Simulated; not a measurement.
## Ionisation potential and electron affinity of GaN (honeycomb bilayer)

Wanted: ionisation potential and electron affinity of GaN (honeycomb bilayer) from density functionals and G0W0.

Method: density functionals and G0W0, plane waves, PAW, Coulomb interaction cut off across the vacuum.

### 1. Set-up

The cell holds 4 atoms: 2 Ga and 2 N. Cell: a = 3.267 Å, b = 3.267 Å, c = 28.100 Å, α = 90.0°, β = 90.0°, γ = 120.0°. Regions: layer 1 (GaN-hc), 2 atoms (1 Ga and 1 N); layer 2 (GaN-hc), 2 atoms (1 Ga and 1 N). Vacuum lies along c.

The structure was relaxed with PBE-D3(BJ). The runs that relaxed it are not among those shown. The Coulomb interaction is cut off across the vacuum.

### 2. PBE, 6×6×1 mesh

Levels along a band path, at the cheap level, show where the edges lie and whether the meshes to come will hold them.

This step: DFT, PBE, plane waves, PAW; PAW set soft_1.

Input file input.yaml:

```yaml
crystal:
  lattice:
    - [3.2666679666, 0.0, 0.0]
    - [-1.6333339833, 2.8290174448, 0.0]
    - [0.0, 0.0, 28.1]
  atoms:
    - { symbol: Ga, position: [0.3333333333, 0.6666666667, 0.4589579169] }
    - { symbol: "N", position: [0.6666666667, 0.3333333333, 0.4564219099] }
    - { symbol: Ga, position: [0.6666666667, 0.3333333333, 0.5410420831] }
    - { symbol: "N", position: [0.3333333333, 0.6666666667, 0.5435780901] }
  periodic: [true, true, false]
kpoints:
  mp_grid: { grid: [6, 6, 1] }
  band_path:
    path:
      - [0, 0, 0]
      - [0.5, 0, 0]
      - [0.3333333333333, 0.3333333333333, 0]
      - [0, 0, 0]
    npoints: 10
hamiltonian:
  xc: pbe
  pseudopotentials: { kind: paw, paw: { folder: soft_1 } }
scf:
  occupations: { method: fermi_dirac, width: 0.02 }
  n_extra_bands: 5
output:
  eigenvalues: true
  write_density: true
  write_potential: true
  elf: true
  volumetric_format: npy
```

The run is started by

```bash
$ dft run input.yaml --threads 4 --pin off --max-ram 17510MiB --backend cpu --events-out ev --progress --plain --runs-dir out
```

Numbers of over 12 decimals in the logs are rounded to 6 here.

The log of the run:

```text
scf.n_extra_bands = 5 over 18 filled bands (N_el = 36.0): the run solves 23 bands
Engine: dft, aarch64-unknown-linux-gnu
Pseudopotentials: kind: paw
Pseudopotential: Ga, paw, valence charge 13, recommended cutoff 420 eV (normal), soft_1/Ga.paw
Pseudopotential: N, paw, valence charge 5, recommended cutoff 420 eV (normal), soft_1/N.paw
Functional definition: PBE
  parameter kappa = 0.804
  parameter beta = 0.066725
  exchange = pbe_x(kappa = kappa, mu = beta*pi^2/3)
  correlation = pbe_c(beta = beta)
Crystal: 4 atoms, lattice volume = 259.685 Å³
Basis set: ecut = 420 eV, 5169 PW (Γ)
Bands: 23, of which v1, the nominal top of the filled ones, is band 18 counted from 1 (17 counted from 0)
Symmetry: 12 space group operations
Space group: P-3m1 (ITA 164), of the structure as read, at distance tolerance 6.4e-5 Å
k-points: 7 of 36
Non-local potential: Ga, projectors of the file, l = 0: 2, l = 1: 2, l = 2: 3, l = 3: 1
Non-local potential: N, projectors of the file, l = 0: 2, l = 1: 2, l = 2: 1
PAW form: soft (Blöchl's): semilocal exchange-correlation on the pseudo side does not see the compensation charge
PAW one-centre angular grid: Ga, 590 points (default); XC on 64 Gauss nodes
PAW one-centre angular grid: N, 110 points (default); XC on 64 Gauss nodes
Initial density: superposition of atomic densities (neutral atoms: chi_scale 0, normalization atom)
Initial wavefunctions: pseudopotential atomic-orbital guess
Functional: x = pbe(κ = 0.804, μ = 0.219515), c = pbe(β = 0.066725)
SCF iter   1: F=—  HF=-8339.372222 eV  |F-HF|=—  |Δ(HF+E_count)|=         —  Δρ=7.25e-2  dr2=1.67e1  ethr=3.10e-3  ⟨swp⟩=10.1  Hψ=1036  notcnv=0
preconditioner: auto → none  [insulator: Δε(μ)=3.920 eV  Ē_g=15.917 eV  σ=0.020 eV  W_gap=1.00  n_scr=16 (ndim 8)  ℏωp=13.8 eV  f_vac=0.756  D(μ)=0.00/eV (n_scr^D=0)  ε∞_Penn≈1.8]
SCF iter   2: F=—  HF=-8336.012646 eV  |F-HF|=—  |Δ(HF+E_count)|=    3.36e0  Δρ=4.93e-2  dr2=5.14e0  ethr=3.10e-3  ⟨swp⟩=4.3  Hψ=473  notcnv=0  defer=7
SCF iter   3: F=—  HF=-8334.674036 eV  |F-HF|=—  |Δ(HF+E_count)|=    1.34e0  Δρ=1.19e-2  dr2=1.96e-1  ethr=3.10e-3  ⟨swp⟩=3.4  Hψ=426  notcnv=0  defer=7
SCF iter   4: F=—  HF=-8334.710955 eV  |F-HF|=—  |Δ(HF+E_count)|=   3.69e-2  Δρ=4.20e-3  dr2=1.51e-1  ethr=5.44e-4  ⟨swp⟩=5.3  Hψ=472  notcnv=0  defer=7
SCF iter   5: F=—  HF=-8334.661860 eV  |F-HF|=—  |Δ(HF+E_count)|=   4.91e-2  Δρ=1.25e-3  dr2=7.23e-3  ethr=4.19e-4  ⟨swp⟩=4.6  Hψ=404  notcnv=0  defer=7
SCF iter   6: F=—  HF=-8334.659772 eV  |F-HF|=—  |Δ(HF+E_count)|=   2.09e-3  Δρ=3.93e-4  dr2=4.12e-4  ethr=2.01e-5  ⟨swp⟩=3.7  Hψ=406  notcnv=0  defer=7
SCF iter   7: F=—  HF=-8334.659851 eV  |F-HF|=—  |Δ(HF+E_count)|=   7.82e-5  Δρ=3.42e-4  dr2=5.97e-4  ethr=1.14e-6  ⟨swp⟩=3.6  Hψ=410  notcnv=0  defer=7
SCF iter   8: F=—  HF=-8334.659624 eV  |F-HF|=—  |Δ(HF+E_count)|=   2.26e-4  Δρ=4.75e-5  dr2=5.72e-6  ethr=1.14e-6  ⟨swp⟩=2.9  Hψ=317  notcnv=0  defer=7
SCF iter   9: F=—  HF=-8334.659627 eV  |F-HF|=—  |Δ(HF+E_count)|=   2.27e-6  Δρ=8.25e-6  dr2=2.60e-7  ethr=1.59e-8  ⟨swp⟩=3.0  Hψ=348  notcnv=0  defer=7
SCF iter  10: F=-8334.659626 eV  HF=-8334.659626 eV  |F-HF|=1.89e-9  |Δ(HF+E_count)|=   1.20e-7  Δρ=7.21e-7  dr2=1.37e-9  ethr=2.78e-10  ⟨swp⟩=15.6  Hψ=862  notcnv=0
SCF 1 converged in 10 iterations: F = -8334.659626 eV  dr2 = 1.37e-9
[...]
NSCF: frozen V_eff on 31 k-points
WARN: The output density's exchange-correlation potential varies sharply where the density is thin. Do not read a vacuum level from v_tot or v_xc, or from such a field of the output density. On a cell that repeats whose density bears no net charge and no dipole along the vacuum's axis use v_es (v_loc + v_h of the components); under efield.dipole_correction with no amplitude use v_es + v_field, which holds any externa [...]
SCF converged after 10 iterations
Free energy (F): -8334.659626 eV
Harris-Foulkes:  -8334.659626 eV  (|F-HF|=1.89e-9)
Internal energy: -8334.659626 eV  (E = F + TS)
E sigma→0 (E₀):  -8334.659626 eV
Fermi energy:    -4.322488 eV
--- Per-component energies (eV) ---
  E_band       = -547.222776
  E_kinetic    = 478.836375
  E_local      = -73914.252273  (includes V_loc(G=0)·N_el)
  E_nonlocal   = -110.378029
  E_hartree    = 37063.746312
  E_xc         = -243.336325
  E_vxc        = -259.950907  (∫ρ·V_xc dr)
  E_paw        = -4247.383719  (= ΣΔE_a)
  E_vpaw       = -868.970929  (= ΣTr[D̂ρ^β])
  E_aug_tail   = 0.001391  (compensation charges beyond the density's cutoff)
  E_ewald      = 32638.106641
  E_smearing   = -0.000000  (= −TS)
  E_closure    = 0.000000  (closes the sum)
  Σ components = -8334.659626   (vs F -8334.659626, Δ=0.00e0)
--- Band table (eV; the first three rows and the last of 7) ---
  k-point 0: bands = [... 14 lower, -6.2516, -6.2516, -5.6725, -5.6725, -3.2904, -1.6960 (-1.6960°), -0.5524 (-0.5553°), -0.2365, ... 1 higher]
  k-point 1: bands = [... 14 lower, -7.3362, -6.7954, -6.0793, -5.7244, -1.9285, -1.0085 (-1.0085°), 0.0929 (0.0891°), 0.3227, ... 1 higher]
  k-point 2: bands = [... 14 lower, -7.8029, -7.6976, -6.8246, -5.4283, -0.9581, -0.4908, 0.4890 (0.4890°), 1.4898, ... 1 higher]
  k-point 6: bands = [... 14 lower, -10.3622, -9.0110, -6.0216, -6.0216, 0.6992, 0.6992, 2.4330, 2.5477, ... 1 higher]
  ° read free of the cell's end (the report's vacuum.weakly_bound_levels)
```

Elapsed: 3.4 s, on 4 threads of Arm Neoverse N1, shared host; peak memory 0.52 GiB; 13 s of CPU time.

In the SCF lines HF is the Harris–Foulkes energy and dr2 the Hartree energy of the density residual, in eV; the loop may stop once dr2 is under the threshold and the program's other checks hold. Hψ counts applications of the Hamiltonian.

Numbers from this step:

- filled bands: 18
- gap: 2.041 eV
- valence top at: k = (0.200, 0.200, 0.000)
- conduction bottom at: Γ
- least direct gap: 2.382 eV
- cell height: 28.1 Å
- thickness between outer atoms: 2.449 Å
- ionisation potential (top face): 5.331 eV
- electron affinity (top face): 3.290 eV

The gap is indirect, with the least direct gap 0.34 eV higher.

The planar mean of the electrostatic potential energy by height above the sheet's middle:

| height above the sheet's middle (Å) | planar mean of the electrostatic potential energy (eV) |
| --- | --- |
| -5 | -8.4e-4 |
| -4 | -0.0151 |
| -3 | -0.246 |
| -2 | -4.63 |
| -1 | -8.63 |
| 0 | -3.76 |
| 1 | -8.63 |
| 2 | -4.63 |
| 3 | -0.246 |
| 4 | -0.0151 |
| 5 | -8.4e-4 |

### 3. HSE06, 6×6×1 mesh

HSE06 mixes in a quarter of exact exchange at short range. Exchange couples all pairs of k points, which makes a full band path dear, so levels are read on the mesh and at chosen points.

This step: DFT, HSE06, plane waves, PAW; PAW set soft_1.

input.yaml: that of step 2 with these lines changed.

```diff
@@ -15,12 +15,12 @@
     path:
-      - [0, 0, 0]
-      - [0.5, 0, 0]
-      - [0.3333333333333, 0.3333333333333, 0]
-      - [0, 0, 0]
-    npoints: 10
+      - [0.0, 0.0, 0.0]
+      - [0.5, 0.0, 0.0]
+      - [0.3333333333, 0.3333333333, 0.0]
+      - [0.2, 0.2, 0.0]
+    npoints: 1
 hamiltonian:
-  xc: pbe
+  xc: hse06
   pseudopotentials: { kind: paw, paw: { folder: soft_1 } }
 scf:
-  occupations: { method: fermi_dirac, width: 0.02 }
+  occupations: { method: fixed }
   n_extra_bands: 5
@@ -28,5 +28 @@
   eigenvalues: true
-  write_density: true
-  write_potential: true
-  elf: true
-  volumetric_format: npy
```

The log of the run:

```text
[...]
davidson cushion auto → on  (no smearing: the cushion is to keep the highest requested band from converging to the state above it; pin scf.eigensolver.cushion to override)
Crystal: 4 atoms, lattice volume = 259.685 Å³
Basis set: ecut = 420 eV, 5169 PW (Γ)
Bands: 23, of which v1, the nominal top of the filled ones, is band 18 counted from 1 (17 counted from 0)
[... 1 set-up line left out ...]
[...]
k-points: 7 of 36
[...]
iter 1 solved again at ethr=4.65e-2 eV; its pass at ethr=1.00e-1 eV (dr2=1.68e1 eV) is discarded
[...]
SCF iter   6: F=-8334.667741 eV  HF=-8334.668027 eV  |F-HF|=2.86e-4  |Δ(HF+E_count)|=   2.29e-4  Δρ=4.50e-4  dr2=4.38e-4  ethr=1.66e-5  ⟨swp⟩=4.9  Hψ=570  notcnv=0
SCF 1 stopped early in 6 iterations: F = -8334.667741 eV  dr2 = 4.38e-4
[...]
NSCF: frozen V_eff on 4 k-points
hybrid SCF converged: 2 outer / 10 inner (+6 warm-up), last move |dexx| = 1.26e-6 eV, tail = 1.11e-7 eV
Stability not checked: this state was not tested for a lower state beside it, because the functional holds exact exchange (a hybrid, or Hartree-Fock), whose exchange loop this test does not read (fock_operator; see scf.lower_state_search)
Free energy (F): -8335.519717 eV
Frozen-core exchange: fock
[...]
Internal energy: -8335.519717 eV  (E = F + TS)
E sigma→0 (E₀):  -8335.519717 eV
Fermi energy:    -6.092326 eV
[...]
--- Band table (eV; the first three rows and the last of 7) ---
  k-point 0: bands = [... 14 lower, -6.9861, -6.9861, -6.3439, -6.3439, -2.7370, -1.0444, -0.2627, -0.0851, ... 1 higher]
  k-point 1: bands = [... 14 lower, -8.0654, -7.5620, -6.7738, -6.4181, -1.3966, -0.5122, 0.4918, 0.5790, ... 1 higher]
  k-point 2: bands = [... 14 lower, -8.6770, -8.5197, -7.5652, -6.1373, -0.3877, 0.1627, 1.0076, 1.9521, ... 1 higher]
  k-point 6: bands = [... 14 lower, -11.3640, -9.9151, -6.7776, -6.7776, 1.3837, 1.3837, 2.9944, 3.6256, ... 1 higher]
  the weakly bound empty levels are not read free of the cell's end (exact_exchange)
```

It took 73 s on 4 threads; peak memory 3 GiB; 4.5 min of CPU time.

Numbers from this step:

| Quantity | Value |
| --- | --- |
| gap | 3.300 eV |
| valence top at | k = (0.200, 0.200, 0.000) |
| conduction bottom at | Γ |
| least direct gap | 3.607 eV |
| cell height | 28.1 Å |
| thickness between outer atoms | 2.449 Å |
| ionisation potential (top face) | 6.037 eV |
| electron affinity (top face) | 2.737 eV |
| exact-exchange fraction | 0.25 |

The gap stands +1.26 eV against PBE.

### 4. G0W0@PBE, 172 bands, 6×6×1 mesh

Now the one-shot GW correction: screening in the RPA, then the self-energy of the levels asked for. This step takes PAW set soft_1 files.

This step: G0W0 on PBE, plane waves, PAW; PAW set soft_1.

input.yaml: that of step 3 with these lines changed.

```diff
@@ -13,11 +13,4 @@
   mp_grid: { grid: [6, 6, 1] }
-  band_path:
-    path:
-      - [0.0, 0.0, 0.0]
-      - [0.5, 0.0, 0.0]
-      - [0.3333333333, 0.3333333333, 0.0]
-      - [0.2, 0.2, 0.0]
-    npoints: 1
 hamiltonian:
-  xc: hse06
+  xc: pbe
   pseudopotentials: { kind: paw, paw: { folder: soft_1 } }
@@ -25,4 +18,7 @@
   occupations: { method: fixed }
-  n_extra_bands: 5
-output:
-  eigenvalues: true
+gw:
+  n_empty_bands: 154
+  ecut_chi: 41
+  qp_bands: [v2, c2]
+  qp_kpoints: band_edges
+  screening: { model: contour_deformation }
```

The log of the run:

```text
[...]
Crystal: 4 atoms, lattice volume = 259.685 Å³
Basis set: ecut = 420 eV, 5169 PW (Γ)
Bands: 22, of which v1, the nominal top of the filled ones, is band 18 counted from 1 (17 counted from 0)
[... 1 set-up line left out ...]
[...]
k-points: 7 of 36
[...]
1    20     -1.0086    -8.2775    -2.8025   -12.3029  0.7981     0.2564     0.2143  root
[...]
6    17     -6.0217   -21.1647     3.4504   -17.1520  0.7470    -6.5924    -6.5840  root
     6    18     -6.0217   -21.1647     3.4504   -17.1520  0.7470    -6.5924    -6.5840  root
     6    19      0.6991    -6.7949    -3.6180   -11.5711  0.7826     1.8991     1.8574  root
     6    20      0.6991    -6.7949    -3.6180   -11.5711  0.7826     1.8991     1.8574  root
[key lines of the parts left out:]
SCF converged after 11 iterations
Free energy (F): -8334.659626 eV
Fermi energy:    -5.394816 eV
```

The job ended after 32 s (4 threads; peak memory 0.86 GiB).

Numbers from this step:

- bands summed: 172
- plane waves in the screening matrix: 155
- G0W0 gap on the mesh: 3.602 eV
- k of the valence top: 0.1667, 0.1667, 0
- k of the conduction bottom: 0, 0, 0
- starting gap on the mesh: 2.104 eV
- least direct G0W0 gap on the computed points: 3.863 eV

The gap on the mesh goes from 2.10 eV to 3.60 eV, a correction of +1.50 eV. Between the two edge states, bare exchange in place of the xc potential would open the gap by 7.74 eV, and correlation takes back 6.24 eV. The start differs from the 2.04 eV found before because this mesh misses an edge.

### 5. G0W0@PBE, 401 bands, 6×6×1 mesh

Another rung: the empty bands reach about as high as the screening cutoff, so the two stay in balance.

input.yaml: that of step 4 with these lines changed.

```diff
@@ -18,5 +18,6 @@
   occupations: { method: fixed }
+  convergence: { dr2_threshold: 1.0e-10 }
 gw:
-  n_empty_bands: 154
-  ecut_chi: 41
+  n_empty_bands: 383
+  ecut_chi: 75.0
   qp_bands: [v2, c2]
```

The log of the run:

```text
[...]
Crystal: 4 atoms, lattice volume = 259.685 Å³
Basis set: ecut = 420 eV, 5169 PW (Γ)
Bands: 22, of which v1, the nominal top of the filled ones, is band 18 counted from 1 (17 counted from 0)
[... 1 set-up line left out ...]
[...]
k-points: 7 of 36
[...]
1    20     -1.0085    -8.2771    -2.9766   -12.3024  0.7945     0.0697     0.0402  root
[...]
6    17     -6.0216   -21.1646     3.2305   -17.1519  0.7421    -6.8205    -6.8038  root
     6    18     -6.0216   -21.1646     3.2305   -17.1519  0.7421    -6.8205    -6.8038  root
     6    19      0.6992    -6.7949    -3.8399   -11.5711  0.7809     1.6606     1.6355  root
     6    20      0.6992    -6.7949    -3.8399   -11.5711  0.7809     1.6606     1.6355  root
[key lines of the parts left out:]
SCF converged after 13 iterations
Free energy (F): -8334.659626 eV
Fermi energy:    -5.394666 eV
```

Wall time 2.3 min (4 threads); peak memory 1.9 GiB; 8.7 min of CPU time.

Numbers from this step:

- bands summed: 401
- plane waves in the screening matrix: 363
- G0W0 gap on the mesh: 3.755 eV
- k of the valence top: 0.1667, 0.1667, 0
- k of the conduction bottom: 0, 0, 0
- starting gap on the mesh: 2.104 eV
- least direct G0W0 gap on the computed points: 4.038 eV

Against the run with 6×6×1 mesh, 154 empty bands, screening to 41 eV, PAW set soft_1 files, the gap moves by +0.15 eV.

### 6. Edges on one scale

Energies in eV below the vacuum level of the top face. Times are wall times on 4 threads of Arm Neoverse N1, shared host, good to a factor of about two.

| level | mesh | ionisation potential | electron affinity | difference | time |
| --- | --- | --- | --- | --- | --- |
| PBE | 6×6×1 | 5.33 | 3.29 | 2.04 | 3.4 s |
| HSE06 | 6×6×1 | 6.04 | 2.74 | 3.30 | 73 s |
| G0W0@PBE, 172 bands | 6×6×1 | 5.87 | 2.27 | 3.60 | 32 s |
| G0W0@PBE, 401 bands | 6×6×1 | 6.10 | 2.35 | 3.75 | 2.3 min |

### 7. Summary of results

| Item | Value |
| --- | --- |
| PBE | IP 5.33 eV, EA 3.29 eV |
| HSE06 | IP 6.04 eV, EA 2.74 eV |
| G0W0@PBE, 401 bands (short of the band limit) | IP 6.10 eV, EA 2.35 eV |
| estimated G0W0 limit | IP 6.27 eV, EA 2.40 eV |
| known limits | not at the basis limit; coarse mesh for a sheet; no spin-orbit coupling |

In words: From 172 to 401 bands the ionisation potential grows by +0.23 eV while the gap changes by +0.15 eV. A line in one over the bands estimates limits of 6.27 eV and 2.40 eV. The 6×6×1 mesh misses a band edge: over a band path and the mesh of a run apart the PBE gap is 2.04 eV, so the G0W0 gap over the zone may lie about 0.06 eV below its value on the mesh. Absolute G0W0 levels, the valence edge above all, usually converge more slowly with bands than the gap, and all values hold for this one mesh. The mesh in the plane is coarse for a sheet; gap and any exciton binding can still move on denser ones. The many-body steps are scalar-relativistic: spin-orbit coupling is not in them.

[Paths, hosts, dates, memory and timing lines, banners, echoed tables and standing remarks are left out of the program output.]

[Logs are printed without paths, hosts, clocks, repeated set-up lines and the standing remarks that a program may print on its own settings, such as how far it seeks lower states.]

[Runs of the session that timed out or met a known fault of the program may be left out.]

[Cells called generated may have been cut or substituted from an entry of the Crystallography Open Database or the Materials Project.]

[Hosts, paths, dates, database ids (printed as entryN), source tags and the programs' standing remarks are cut or masked in the printed files.]
